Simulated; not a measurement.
# Levels of theory for the phonons of BeC2 (built on the sites of a database entry of BaC2), part 2 of 4

Aim: how much do the phonons of BeC2 (built on the sites of a database entry of BaC2) hang on the functional and the potentials, and what does each cost?

DFT PBEsol, scalar-relativistic, plane waves, PAW (the session's first sound run).

So far. Step 4 (Tight relaxation): The largest force component left is 0.22 meV/Å and the pressure is 0.001 GPa, within the tolerances set. The cell now holds 10.14 Å³/atom.

The structure was built from a prototype and need not be the compound's stable phase.

## Step 5: Phonons at this level, cutoff 420 eV, level PBEsol, PAW

Phonons at the base level, against which the other rungs are read.

The input, input.yaml:

```yaml
crystal:
  lattice:
    - [-1.8052731496, 1.8052731496, 2.3338168678]
    - [1.8052731496, -1.8052731496, 2.3338168678]
    - [1.8052731496, 1.8052731496, -2.3338168678]
  atoms:
    - { symbol: Be, position: [0.0, 0.0, 0.0] }
    - { symbol: C, position: [0.6339859778, 0.6339859778, 0.0] }
    - { symbol: C, position: [0.3660140222, 0.3660140222, 0.0] }
kpoints:
  mp_grid: { grid: [12, 12, 12] }
hamiltonian:
  xc: pbesol
scf:
  occupations: { method: fixed }
output:
  eigenvalues: true
phonons:
  method: dfpt
  dielectric: true
  rigid_motions: translations
  raman: true
  qmesh: [2, 2, 2]
  temperatures: { t_max: 1000, t_step: 50 }
  qpath:
    path:
      - [[0.0, 0.0, 0.0], [0.0, 0.0, 0.5], [0.25, 0.25, 0.25], [0.0, 0.5, 0.0], [0.0, 0.0, 0.0], [0.5, 0.5, -0.5], [0.39958647, 0.60041353, -0.39958647]]
      - [[-0.39958647, 0.39958647, 0.39958647], [0.0, 0.0, 0.0]]
      - [[0.0, 0.0, 0.5], [-0.29917293, 0.29917293, 0.5]]
      - [[0.5, 0.5, -0.29917293], [0.5, 0.5, -0.5]]
    npoints: 10
```

The run is started by

```bash
$ dft run input.yaml --threads 8 --pin off --max-ram 14336MiB --backend cpu --events-out ev --progress --plain --runs-dir out
```

Numbers of over 12 decimals in the logs are rounded to 6 here.

Log:

```text
Warning: phonons: the dynamical matrix that this run interpolates holds no multipole term above the dipole-dipole one, and a site of this crystal is no centre of inversion, so its interpolated transverse optical and acoustic branches and sound speeds can stay off near Gamma, and the density of states and the thermodynamics with them. What a run solves at a wave vector of phonons.qpoints, Gamma apart, where the deck admits one, is free of this, and under fd what a larger phonons.supercell samples
[...]
Crystal: 3 atoms, lattice volume = 30.424 Å³
Basis set: ecut = 420 eV, 603 PW (Γ), exchange–correlation on 48×48×48 points (8 copies of the dense FFT grid, shifted against one another)
Bands: 9, of which v1, the nominal top of the filled ones, is band 5 counted from 1 (4 counted from 0)
Symmetry: 16 space group operations
k-points: 476 of 1728 (irreducible under 2 space group operations, time reversal used)
[...]
SCF iter   1: F=—  HF=-581.045632 eV  |F-HF|=—  |Δ(HF+E_count)|=         —  Δρ=5.27e-3  dr2=1.00e-2  ethr=1.77e-3  ⟨swp⟩=5.1  Hψ=27384  notcnv=0  defer=869
[...]
SCF iter   7: F=-581.044241 eV  HF=-581.044241 eV  |F-HF|=3.52e-12  |Δ(HF+E_count)|=  2.60e-10  Δρ=3.36e-7  dr2=1.65e-11  ethr=1.00e-12  ⟨swp⟩=7.8  Hψ=24798  notcnv=0
SCF 1 converged in 7 iterations: F = -581.044241 eV  dr2 = 1.65e-11
[...]
NSCF: frozen V_eff on 2 k-points
DFPT response loops at Γ: preconditioner auto → none (the input reference at scf.mixing.eps_inf says where Resta's filter doesn't serve); β = 0.50; Broyden in place of MSR1
── the response to a field inside a basis, on 12×12×12 k-points: an SCF that follows is theirs, and a resumed run solves both again ──
Bands: 6, of which v1, the nominal top of the filled ones, is band 5 counted from 1 (4 counted from 0)
k-points: 159
[...]
Eigensolver: Dense (159 Hₖ)
SCF iter   1: F=—  HF=-581.047652 eV  |F-HF|=—  |Δ(HF+E_count)|=         —  Δρ=3.47e-4  dr2=5.41e-6  ethr=1.00e-1
[...]
SCF iter   5: F=-581.047657 eV  HF=-581.047657 eV  |F-HF|=1.82e-12  |Δ(HF+E_count)|=  4.65e-10  Δρ=1.69e-7  dr2=3.25e-12  ethr=7.20e-12
SCF 1 converged in 5 iterations: F = -581.047657 eV  dr2 = 3.25e-12
[...]
DFPT response loops at q = (0, 0, -0.5) (fractional): preconditioner auto → Resta (q_TF=auto, 2.267 Å⁻¹)  ε∞=5.3 (no band partly filled); β = 1.00, the filter's whole step (`scf.mixing.beta` (0.50) is not read by the response loops at its default; to damp them type it under 1.00, their step now; it binds the ground state too); Broyden in place of MSR1
[...]
SCF converged after 7 iterations
Free energy (F): -581.044241 eV
[...]
Internal energy: -581.044241 eV  (E = F + TS)
E sigma→0 (E₀):  -581.044241 eV
Fermi energy:    3.845053 eV
[...]
--- Band table (eV; the first three rows and the last of 476) ---
[...]
--- Phonons (Γ-DFPT): 4 representative perturbations + reference, on 476 of 1728 k-points (Σ response iterations 12) ---
  k mesh reduced under 2 symmetry operations, with k and −k counted as one. Each operation leaves every solved perturbation unchanged. A smaller set is not considered because the run solves the response to a homogeneous field
  ASR residual: 2.662e-4 → 0.000e0 eV/Å²; symmetrization residual: 2.393e-7 eV/Å²
  ASR residual per site (eV/Å²): 9.62e-6 2.66e-4 2.66e-4
  Γ frequencies (cm⁻¹): -400.64 -400.64 0.00 0.00 0.00 426.09 426.09 1071.17 1958.10
  ε∞ (high-frequency dielectric tensor):
        6.120839     0.000000     0.000000
        0.000000     6.120839     0.000000
        0.000000     0.000000     7.716563
  softest optical mode at Γ: -400.64 cm⁻¹; the repairs (sum rule, projections) moved no ω² at Γ by more than (2.47 cm⁻¹)²
  Born effective charges Z* (e; rows j = field, columns β = displacement):
    site 0:
         2.72694    0.00000   -0.00000
         0.00000    2.72694   -0.00000
        -0.00000   -0.00000    1.78673
    site 1:
        -1.36347    0.00000    0.00000
         0.00000   -1.36347    0.00000
         0.00000    0.00000   -0.89336
    site 2:
        -1.36347    0.00000    0.00000
         0.00000   -1.36347    0.00000
         0.00000    0.00000   -0.89336
  Z* charge neutrality: 8.054e-3 e pre-enforcement
  solved inside a basis spanned on kpoints, on 12×12×12 k-points transformed towards the longest dipole: ε∞ is read to err by 4.0e-2, Z* by 2.2e-2 e (field_mesh: kpoints solves on kpoints); Z* is corrected for what the basis lacks
  Raman tensors (in the event stream and the table raman_tensors.tsv): an entry may err by 2.7e0 Å², one of the second-order susceptibility by 2.2e-19 pm/V (basis, points and sum rule); their sum over the sites missed zero by 2.842e-14 Å² ahead of its enforcement
  optical modes at Γ without the LO–TO term, one row a degenerate level:
      ω (cm⁻¹)  modes    IR ((D/Å)²/amu)  static Raman (Å⁴/amu)  depolarisation
       -400.64      2            52.3561                 0.0000               —
        426.09      2             0.0000               992.5923           0.750
       1071.17      1            11.2384                 0.0000               —
       1958.10      1             0.0000             18686.8197           0.047
  optical modes at Γ + LO–TO along q̂ = [1.0000, 0.0000, 0.0000]:
      ω (cm⁻¹)  modes    IR ((D/Å)²/amu)  static Raman (Å⁴/amu)  depolarisation
       -400.64      1            26.1781                 0.0000               —
        373.25      1            26.1781                 0.0000               —
        426.09      2             0.0000               992.5923           0.750
       1071.17      1            11.2384                 0.0000               —
       1958.10      1             0.0000             18686.8197           0.047
  optical modes at Γ + LO–TO along q̂ = [0.0000, 1.0000, 0.0000]:
      ω (cm⁻¹)  modes    IR ((D/Å)²/amu)  static Raman (Å⁴/amu)  depolarisation
       -400.64      1            26.1781                 0.0000               —
        373.25      1            26.1781                 0.0000               —
        426.09      2             0.0000               992.5923           0.750
       1071.17      1            11.2384                 0.0000               —
       1958.10      1             0.0000             18686.8197           0.047
  optical modes at Γ + LO–TO along q̂ = [0.0000, 0.0000, 1.0000]:
      ω (cm⁻¹)  modes    IR ((D/Å)²/amu)  static Raman (Å⁴/amu)  depolarisation
       -400.64      2            52.3561                 0.0000               —
        426.09      2             0.0000               992.5923           0.750
       1117.81      1            11.2384                 0.0000               —
       1958.10      1             0.0000             18686.8197           0.047
--- Phonons (arbitrary-q DFPT): 4 irreducible q on the 2×2×2 mesh ---
  q = [0.0000, 0.0000, 0.0000] (star 1, of the zone-centre solve; hermiticity 5.00e-9, symmetrization 1.84e-9): -400.64 -400.64 -0.00 0.00 0.00 426.09 426.09 1071.17 1958.10
  q = [0.0000, 0.0000, -0.5000] (star 2, 4 solved perturbations in 1512 linear systems a pass and spin channel, the states on 476 of 1728 k-point pairs; hermiticity 3.59e-6, symmetrization 1.68e-6): -416.20 -297.84 136.27 141.24 364.45 392.18 439.13 1065.42 1976.43
  q = [0.0000, -0.5000, 0.0000] (star 4, 6 solved perturbations on 476 of 1728 k-point pairs; hermiticity 1.74e-6, symmetrization 9.56e-7): -268.95 148.03 207.65 228.36 407.67 417.61 594.87 891.79 1998.74
[...]
sum rule: each row above includes the acoustic sum rule's correction from the zone centre's row sums; it moved no ω² by more than (2.46 cm⁻¹)²
  mesh force constants: q→R imaginary residual 6.89e-18; ASR residual 2.662e-4 → 0.000e0 eV/Å²; symmetrization residual 2.842e-14 eV/Å²
  interpolated dispersion: 95 rows × 9 modes
  density of states and harmonic sums: on the 22×22×24 q-mesh, interpolated from the force constants of a 2×2×2 supercell (with the dipole–dipole term)
  largest difference from the sums on the solved wave vectors: F 9.59e-4 eV, S 6.38e-6 and C_V 7.52e-6 eV/K
  zero-point energy: 0.289255 eV/cell   skipped modes (ω ≤ 0): 5575, of them read as no rigid motion or as one in doubt: 5572 (1.865e0 modes/cell left out, lowest -416.20 cm⁻¹)   left out of the sums: 2.07e-1 of the cell's modes: C_V's classical limit lies that fraction below 3 k_B per atom; for a crystal, a wire or a layer, F and S can be off by more, and a phonons.interpolated_qmesh denser along its periods is the remedy for the sampling
```

Elapsed: 39 s, on 8 threads of Arm Neoverse V2, shared host; peak memory 0.9 GiB; 4.6 min of CPU time.

The column dr2 measures how far the density is from self-consistency, as an energy; F and HF (Harris–Foulkes) agree once it is small.

This step gave:

```yaml
sum_rule_residual_before_enforcement: 2.66e-4 eV/Å²
miss_of_the_charge_sum_rule: 0.008054 e
estimated_error_of_the_dielectric_tensor: 0.04019
estimated_error_of_the_born_charges: 0.02169 e
lowest_frequency_on_the_path: -416.2 cm⁻¹
point_group: 4/mmm
highest_frequency_on_the_path_or_at_a_solved_wavevector: 2005 cm⁻¹
highest_optical_mode_at_the_zone_centre_no_lo_to_term: 1958 cm⁻¹
lowest_optical_zone_centre_mode: -400.6 cm⁻¹
mean_high_frequency_dielectric_constant: 6.653
largest_born_charge_third_of_the_trace: 2.413 e
top_of_the_zone_centre_spectrum_with_the_field: 1958 cm⁻¹
lowest_mode_on_the_q_mesh_acoustic_modes_at_gamma_apart: -416.2 cm⁻¹
```

Without the LO-TO term. Patterns of degenerate modes are one choice out of their space. The modes at Γ (shares of kinetic energy by element, %) (negative means imaginary):

```
mode  frequency (cm⁻¹)  symmetry  Be %  C %
   1            -400.6        Eu    73   27
   2            -400.6        Eu    73   27
   3               0.0  acoustic    27   73
   4               0.0  acoustic    27   73
   5               0.0  acoustic    27   73
   6             426.1        Eg     0  100
   7             426.1        Eg     0  100
   8            1071.2       A2u    73   27
   9            1958.1       A1g     0  100
```

Displacements in mode 2 (-400.6 cm⁻¹), the largest set to 1:
```
Be1  1.00  0.00  0.00
C2  -0.38  0.00  0.00
C3  -0.38  0.00  0.00
```

Displacements in mode 9 (1958.1 cm⁻¹), the largest set to 1:
```
Be1  0.00  0.00  0.00
C2   0.00  0.00  1.00
C3   0.00  0.00 -1.00
```

Interpolated from a 2×2×2 q mesh, rough between the solved points, with the LO-TO term (at Γ the limit along the path; where Γ stands inside the path, tables give the limit on arrival). Phonon branches along the path, in cm⁻¹:

```csv
point,branch 1,branch 2,branch 3,branch 4,branch 5,branch 6,branch 7,branch 8,branch 9
Γ,-401,0,0,0,373,426,426,1071,1958
halfway,-408,-148,91,98,353,398,433,1068,1967
X,-416,-298,136,141,364,392,439,1065,1976
halfway,-362,-260,182,308,384,425,442,996,1987
P,-258,-258,238,238,443,443,587,883,1998
halfway,-261,-171,230,236,427,432,591,887,1998
N,-269,148,208,228,408,418,595,892,1999
halfway,-345,105,133,156,367,424,432,1016,1979
Γ,-401,0,0,0,64,426,426,1094,1958
halfway,-243,-243,210,210,440,440,594,899,2001
M,-312,-312,195,351,351,379,379,1060,1998
halfway,-317,-303,191,343,347,381,381,1060,1997
S,-330,-277,180,319,336,385,385,1061,1994
jump to S0,-330,-277,180,319,336,385,385,1061,1994
halfway,-396,77,103,144,298,411,413,1067,1971
Γ,-401,0,0,0,373,426,426,1071,1958
jump to X,-416,-298,136,141,364,392,439,1065,1976
halfway,-363,-304,145,146,368,380,429,1064,1981
R,-311,-299,171,247,361,374,403,1062,1991
jump to G′,-311,-299,171,247,361,374,403,1062,1991
halfway,-312,-305,187,324,353,378,386,1061,1996
M,-312,-312,195,351,351,379,379,1060,1998
```

The phonon branches as a text plot (rows in cm⁻¹; labels by their first letter):

```
   1954 |********************************************************
   1853 |
   1752 |
   1652 |
   1551 |
   1450 |
   1349 |
   1248 |
   1147 |                           *
   1046 |**********            ***** **   ***********************
    945 |          **       ***        ***
    845 |            *******
    744 |
    643 |                ***            *
    542 |           *****   ***        *
    441 |**********************************      **************
    340 |***********           **    *    ***********************
    239 |         * ***********  *      ** ***   *          ** **
    139 |    *******      ********  ****      *******    ******
     38 |****                    ****              ******
    -63 |  **                                     *
   -164 |    *          **                       *
   -265 |     *****************        **********        ********
   -366 |************          ********       **************
         Γ       X    P    N       Γ        M S|S      Γ|X  R|G M
```

Optical modes at the zone centre, without and with the macroscopic field of the longitudinal modes; each column is sorted by frequency, so a row need not hold one and the same mode. Modes with and without the field, by row:

```
rank among optical modes  no field (cm⁻¹)  q along (1, 0, 0) (cm⁻¹)  q along (0, 0, 1) (cm⁻¹)
                       1           -400.6                    -400.6                    -400.6
                       2           -400.6                     373.2                    -400.6
                       3            426.1                     426.1                     426.1
                       4            426.1                     426.1                     426.1
                       5             1071                      1071                      1118
                       6             1958                      1958                      1958
```

High-frequency dielectric tensor:

```
6.12 0.00 0.00
0.00 6.12 0.00
0.00 0.00 7.72
```

Born charge (rows field, columns displacement) (e), principal values of the symmetric part by kind of site:

```csv
atom,atoms with these values,low,middle,high,mean
Be1,1,1.79,2.73,2.73,2.41
C2,2,-1.36,-1.36,-0.89,-1.21
```

In full for Be1:

```
2.73 0.00 0.00
0.00 2.73 0.00
0.00 0.00 1.79
```

Transverse modes; imaginary modes are left out. Lines of the infrared spectrum (strongest = 100):

```
position (cm⁻¹)  label  relative intensity
            426     Eg                 0.0
           1071    A2u                 100
           1958    A1g                 0.0
```

Activity x (w_L - w)^4 (n + 1)/w, 532 nm, 300 K; imaginary modes are left out; modes without the macroscopic field alone. Raman lines, with heights relative to the strongest:

```csv
position (cm⁻¹),label,relative intensity
426,Eg,40
1071,A2u,0.0
1958,A1g,100
```

Acoustic zeros apart, the lowest mode solved is imaginary, 416.2i cm⁻¹, so the energy falls along it.

## Step 6: Relaxation at the next level, cutoff 420 eV, level LDA, PAW

LDA is the simplest rung. It overbinds, so a smaller cell is to be expected. The cell is relaxed at this level first, starting from the base cell; the level goes from PBEsol, PAW to LDA, PAW.

This step: DFT LDA, scalar-relativistic, plane waves, PAW.

input.yaml, the sections that differ from step 5:

```yaml
hamiltonian:
  xc: lda
output:
  forces: true
  stress: true
  eigenvalues: true
relax:
  adjacent_minimum: "off"
  f_tol: 0.001
  max_steps: 60
  cell: { stress_tol: 0.01 }
# crystal, kpoints, scf: as in step 5
# phonons: removed
```

Log:

```text
[...]
Crystal: 3 atoms, lattice volume = 30.424 Å³
Basis set: ecut = 420 eV, 603 PW (Γ)
Bands: 9, of which v1, the nominal top of the filled ones, is band 5 counted from 1 (4 counted from 0)
Symmetry: 16 space group operations
[...]
k-points: 163 of 1728
[...]
--- Band table (eV; the first three rows and the last of 163) ---
[...]
--- Relaxed structure (7 steps of the walk, 7 accepted, 3 SCFs on fresh bases) ---
[...]
cell:  # Å, volume = 29.2807 Å³
    - [-1.775989, 1.775989, 2.320817]
    - [1.775989, -1.775989, 2.320817]
    - [1.775989, 1.775989, -2.320817]
  atoms:
    - { symbol: Be, position: [0, 0, 0] }
    - { symbol: C, position: [0.634062, 0.634062, 0] }
    - { symbol: C, position: [0.365938, 0.365938, 0] }
[key lines of the parts left out:]
SCF converged after 4 iterations
Free energy (F): -571.420434 eV
Fermi energy:    4.056737 eV
P = ⅓ Tr σ = -0.0009 GPa (-0.009 kbar)
```

It took 3.6 s on 8 threads; peak memory 0.36 GiB.

Relaxation path:

```csv
step,energy less that of the first step (eV),largest force component (eV/Å),pressure (GPa),volume (Å³)
1,0.0000,0.3661,-3.45,30.42
2,-0.0101,0.0008,-0.51,29.56
3,-0.0108,0.0060,0.03,29.37
4,-0.0108,0.0004,0.00,29.38
5*,-0.0084,0.0026,-0.12,29.38
6,-0.0086,0.0014,0.01,29.31
7,-0.0086,0.0000,0.00,29.29
8*,-0.0084,0.0002,-0.01,29.29
9,-0.0084,0.0000,0.00,29.28
10*,-0.0084,0.0000,0.00,29.28
```

Relaxation steps marked * repeat the geometry before them on a plane-wave basis chosen anew for their cell, so energy and pressure can jump there.

Forces are held to the 16 operations that the run works with; a distortion that breaks them can't arise in this run.

```
conventional cell, symmetrised  before  after  change
                         a (Å)   3.611  3.552  -1.6 %
                         b (Å)   3.611  3.552  -1.6 %
                         c (Å)   4.668  4.642  -0.6 %
              volume (Å³/atom)   10.14   9.76  -3.8 %
```

Final coordinates:

```cif
data_structure
_symmetry_space_group_name_H-M 'P 1'
_symmetry_Int_Tables_number 1
_cell_length_a 3.4197
_cell_length_b 3.4197
_cell_length_c 3.4197
_cell_angle_alpha 117.424
_cell_angle_beta 117.424
_cell_angle_gamma 94.522
_cell_volume 29.28
loop_
_atom_site_label
_atom_site_type_symbol
_atom_site_fract_x
_atom_site_fract_y
_atom_site_fract_z
_atom_site_occupancy
Be1 Be 0.00000 0.00000 0.00000 1
C2 C 0.63406 0.63406 0.00000 1
C3 C 0.36594 0.36594 0.00000 1
```

This step gave:

| Property | Result |
| --- | --- |
| pressure | -9.13e-4 GPa |
| gap on the k-mesh | 1.981 eV |
| volume per atom | 9.760 Å³ |
| direct gap on mesh | 2.750 eV |

The volume is 9.76 Å³/atom, -3.8 % against the base level.

(Continued in part 3 of 4.)

[Logs are printed without paths, hosts, clocks, repeated set-up lines and the standing remarks that a program may print on its own settings, such as how far it seeks lower states.]

[Hosts, paths, dates, database ids (printed as entryN), source tags and the programs' standing remarks are cut or masked in the printed files.]
